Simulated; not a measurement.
# Which site? C in place of N in random wurtzite alloy of AlN and GaN (72 atoms), part 3 of 3

At which site of random wurtzite alloy of AlN and GaN (72 atoms) does C in place of N cost least, and what about the site decides it?

Kohn-Sham DFT, LDA, PAW (set soft_2), plane waves.

The cell: 27 Ga, 36 N and 9 Al. Sampling is at Γ alone, for a cell whose shortest periodic width is 8 Å.

So far. Step 8 (C on a site of N, site N4): The relaxation converged after 6 steps, 0.137 eV below its start, with a largest force component of 0.032 eV/Å.

### Step 9. C on a site of N, site N66

The site has 4 bonded neighbours (Ga4) at 1.94 Å on average. 

File input.yaml:

```yaml
crystal:
  lattice:
    - [9.5094, 0.0, 0.0]
    - [-4.7547, 8.23538, 0.0]
    - [0.0, 0.0, 10.2684]
  atoms:
    [... atom lines 1 to 62 left out ...]
    - { symbol: Ga, position: [0.77835, 0.55622, 0.74988] }
    - { symbol: "N", position: [0.6665, 0.334, 0.81186] }
    - { symbol: Ga, position: [0.66598, 0.66619, 0.00154], spin: 0.6 }
    - { symbol: C, position: [0.77818, 0.88972, 0.06025], spin: 0.6 }
    - { symbol: Ga, position: [0.77888, 0.88885, 0.24935], spin: 0.6 }
    - { symbol: "N", position: [0.6644, 0.66251, 0.30717] }
    - { symbol: Ga, position: [0.66596, 0.66682, 0.49774] }
    [... atom lines 70 to 72 left out ...]
magnetization:
  spin_polarized: true
kpoints:
  mp_grid: { grid: [1, 1, 1] }
hamiltonian:
  xc: lda
scf:
  occupations: { method: fermi_dirac, width: 0.025 }
  lower_state_search: "off"
output:
  forces: true
  eigenvalues: true
relax:
  f_tol: 0.05
  max_steps: 90
```

Started as:

```bash
$ dft run input.yaml --threads 4 --pin off --max-ram 8192MiB --backend cpu --events-out ev --progress --plain --runs-dir out
```

Numbers of over 12 decimals in the logs are rounded to 6 here.

What it wrote:

```text
[...]
Crystal: 72 atoms, lattice volume = 804.155 Å³
Basis set: ecut = 420 eV, 15743 PW (Γ)
Bands: 352, of which v1, the nominal top of the filled ones, is band 279 counted from 1 (278 counted from 0)
Symmetry: 1 space group operations
[...]
k-points: 1
[...]
Starting moments: Σ|m| = 3 μB on 5 of 72 sites
[...]
SCF iter   1: F=—  HF=-118117.137883 eV  |F-HF|=—  |Δ(HF+E_count)|=         —  Δρ=6.13e-2 (↑5.40e-2 ↓6.13e-2)  dr2=1.05e2  dr2_m=3.08e0  M=0.193 μB ∫|m|=0.343 μB  β_m=0.30  ethr=3.10e-3  ⟨swp⟩=6.0  Hψ=2646  notcnv=0
[...]
SCF iter   3: F=—  HF=-118086.167054 eV  |F-HF|=—  |Δ(HF+E_count)|=    8.77e0  Δρ=1.83e-2 (↑1.64e-2 ↓1.83e-2)  dr2=4.00e0  dr2_m=7.20e-1  M=0.971 μB ∫|m|=0.996 μB  β_m=0.30  ethr=3.10e-3  ⟨swp⟩=4.0  Hψ=1136  notcnv=0  defer=138
[...]
SCF iter   8: F=—  HF=-118084.910631 eV  |F-HF|=—  |Δ(HF+E_count)|=   2.81e-3  Δρ=1.79e-3 (↑1.78e-3 ↓1.79e-3)  dr2=6.24e-4  dr2_m=2.33e-2  M=0.993 μB ∫|m|=1.047 μB  β_m=0.30  ethr=6.00e-7  ⟨swp⟩=2.0  Hψ=919  notcnv=0  defer=138
[...]
SCF iter  13: F=-118084.914393 eV  HF=-118084.914394 eV  |F-HF|=1.69e-6  |Δ(HF+E_count)|=   3.53e-8  Δρ=1.21e-5 (↑5.86e-6 ↓1.21e-5)  dr2=2.22e-6  dr2_m=2.05e-7  M=0.996 μB ∫|m|=1.076 μB  ethr=7.38e-10  ⟨swp⟩=2.0  Hψ=1971  notcnv=0
SCF 1 converged in 13 iterations: F = -118084.914393 eV  dr2 = 2.22e-6
[...]
relax step   1: F+E_penalty+E_count = -118084.91439272 eV  Δ(F+E_penalty+E_count) = +0.000e0 eV  max|allowed force component| = 3.945e-1 eV/Å  Δτ_max = 0.0000 Å  (13 SCF iters, dr2 threshold 6.25e-5 eV, accepted)
[...]
relax step   2: F+E_penalty+E_count = -118084.97450788 eV  Δ(F+E_penalty+E_count) = -6.012e-2 eV  max|allowed force component| = 2.613e-1 eV/Å  Δτ_max = 0.0260 Å  (7 SCF iters, dr2 threshold 9.73e-6 eV, accepted)
[...]
relax step   3: F+E_penalty+E_count = -118084.99602383 eV  Δ(F+E_penalty+E_count) = -2.152e-2 eV  max|allowed force component| = 1.524e-1 eV/Å  Δτ_max = 0.0206 Å  (7 SCF iters, dr2 threshold 4.27e-6 eV, accepted)
[...]
relax step   4: F+E_penalty+E_count = -118084.99904695 eV  Δ(F+E_penalty+E_count) = -3.023e-3 eV  max|allowed force component| = 5.145e-2 eV/Å  Δτ_max = 0.0074 Å  (6 SCF iters, dr2 threshold 7.91e-6 eV, accepted)
[...]
relax step   5: F+E_penalty+E_count = -118084.99963998 eV  Δ(F+E_penalty+E_count) = -5.930e-4 eV  max|allowed force component| = 1.051e-2 eV/Å  Δτ_max = 0.0040 Å  (6 SCF iters, accepted)
SCF converged after 6 iterations
Magnetization: 0.9984 μB (278.9992 up, 278.0008 down)
Absolute magnetization: 1.1041 μB (∫|ρ↑−ρ↓|, with the PAW one-centre terms)
[...]
Per-site moments (μB) at R_I (Å): [(0.00626103, 0.799806), (0.068598, 0.786273), (-0.000101758, 0.782467), (0.00303675, 0.782467), (3.522484735776153e-5, 0.799986), [...]
Free energy (F): -118084.999640 eV
[...]
Internal energy: -118084.992736 eV  (E = F + TS)
E sigma→0 (E₀):  -118084.996188 eV
Entropy (-TS):   -0.006904 eV (-0.096 meV/atom)
Fermi energy:    9.185498 eV
[...]
Σ components = -118084.999640   (vs F -118084.999640, Δ=0.00e0)
--- Forces (eV/Å), atoms counted from 1 ---
  atom   1  Ga    -0.00450907    -0.00270064     0.00218066
  atom   2  N     -0.00014803    -0.00254226     0.00115417
  atom   3  Al    -0.00083483    -0.00241574    -0.00291673
  atom   4  N     -0.00323586    -0.00276429    -0.00415811
[...]
atom  72  N      0.00110096     0.00411485    -0.00658946
  max |Σ_I F_I| component: 1.94e-4 eV/Å
--- Band table (eV) ---
[...]
--- Relaxed structure (5 steps of the walk, 5 accepted, 0 SCFs on fresh bases) ---
  F+E_penalty+E_count = -118084.99963998 eV   max|allowed force component| = 1.051e-2 eV/Å
  atoms:
    - { symbol: Ga, position: [0.0020981, -0.00189492, -0.000614107] }
    - { symbol: N, position: [0.112141, 0.223566, 0.066011] }
    - { symbol: Al, position: [0.112361, 0.222333, 0.251636] }
    - { symbol: N, position: [0.00741613, 0.00432825, 0.311146] }
[...]
- { symbol: N, position: [0.665042, 0.664911, 0.809531] }
```

Elapsed: 57 s, on 4 threads of Intel Xeon Platinum 8223CL at 3.00GHz (Skylake/Cascade Lake), shared host; peak memory 1.8 GiB; 3.6 min of CPU time.

The relaxation converged after 5 steps, 0.0852 eV below its start, with a largest force component of 0.011 eV/Å.

### Step 10. C on a site of N, site N18

The site has 4 bonded neighbours (Al2Ga2) at 1.93 Å on average. 

Input and log are left out; they have the form of those shown for this kind of step.

Wall time 67 s (4 threads of Intel Xeon Platinum 8223CL at 3.00GHz (Skylake/Cascade Lake), shared host); peak memory 1.8 GiB.

The relaxation converged after 5 steps, 0.124 eV below its start, with a largest force component of 0.046 eV/Å.

A closer look about the C atom, after relaxation: 10 atoms, nearest first, numbered in the order of the input, with positions taken from that point.

```csv
atom,x,y,z,distance (Å),bonds,moment (μB)
C18,0.00,0.00,0.00,0.00,4,0.25
Ga17,0.03,-1.81,-0.68,1.94,4,0.01
Ga1,-1.55,0.95,-0.68,1.94,4,0.01
Al19,0.01,0.01,1.96,1.96,4,0.00
Al25,1.62,0.95,-0.66,1.99,4,0.01
N20,-0.02,-1.81,2.54,3.12,4,0.01
N4,-1.55,0.95,2.53,3.12,4,0.01
N28,1.58,0.95,2.53,3.13,4,0.01
N42,3.16,0.02,-0.05,3.16,4,0.06
N32,1.61,0.93,-2.56,3.16,4,0.03
```

The column of bonds counts only the pairs N-Ga within 2.38 Å, N-Al within 2.33 Å, Ga-C within 2.22 Å, Al-C within 2.21 Å; other neighbours, such as metal atoms beside each other in a compound, aren't counted, and periodic images can show an atom twice.

The largest move is 0.05 Å, by Al19.

### Step 11. The sites compared

All these cells hold the same atoms, so their energies can be compared with no chemical potential.

```csv
site,neighbours,mean distance (Å),atoms within 6 Å,energy over the best site (eV),before relaxation (eV),gain on relaxing (eV),moment (μB)
N30,Ga4,1.95,80,0.00,0.00,0.09,1.0
N66,Ga4,1.94,77,0.05,0.04,0.09,1.0
N32,AlGa3,1.94,81,0.32,0.31,0.08,1.0
N4,Al2Ga2,1.93,79,0.58,0.63,0.14,1.0
N18,Al2Ga2,1.93,78,0.59,0.62,0.12,1.0
N36,Al3Ga,1.92,82,0.88,0.92,0.13,1.0
```

Neighbours are those of the relaxed host within 2.38 Å (N-Ga), 2.33 Å (N-Al); other pairs aren't counted.

### Step 12. What came out

The cheapest site is N30 (4 neighbours, Ga4); the dearest, N36 (4 neighbours, Al3Ga), costs 0.88 eV more. The make-up of the first shell tracks the energy: each Ga neighbour changes it by about -0.28 eV, over 4 kinds of shell. Sites with the same first shell differ by up to 0.05 eV, from their geometry, farther neighbours or both. Relaxation gains 0.080 to 0.14 eV and leaves the best site the same.

**Limits.** Defects are neutral and interact with their images. The reference ran with gaussian smearing of 0.05 eV, but 6 of the 6 defect cells with fermi-dirac smearing of 0.025 eV, spin polarised. In the spin-polarised runs the search for a state of lower energy was switched off. Only 6 of the 36 N sites were tried; unless symmetry makes the others alike to these, a cheaper one may exist. A local or local or semilocal functional tends to spread out the unpaired spin of such defects. The host structure and its lattice constant were typed by rule, without a check against the phase diagram. The pressure of -5.5 GPa says that the cell would shrink at this level of theory.

The DFT runs together took 6.5 min of wall time.

[Logs are printed without paths, hosts, clocks, repeated set-up lines and the standing remarks that a program may print on its own settings, such as how far it seeks lower states.]

[Hosts, paths, dates, database ids (printed as entryN), source tags and the programs' standing remarks are cut or masked in the printed files.]
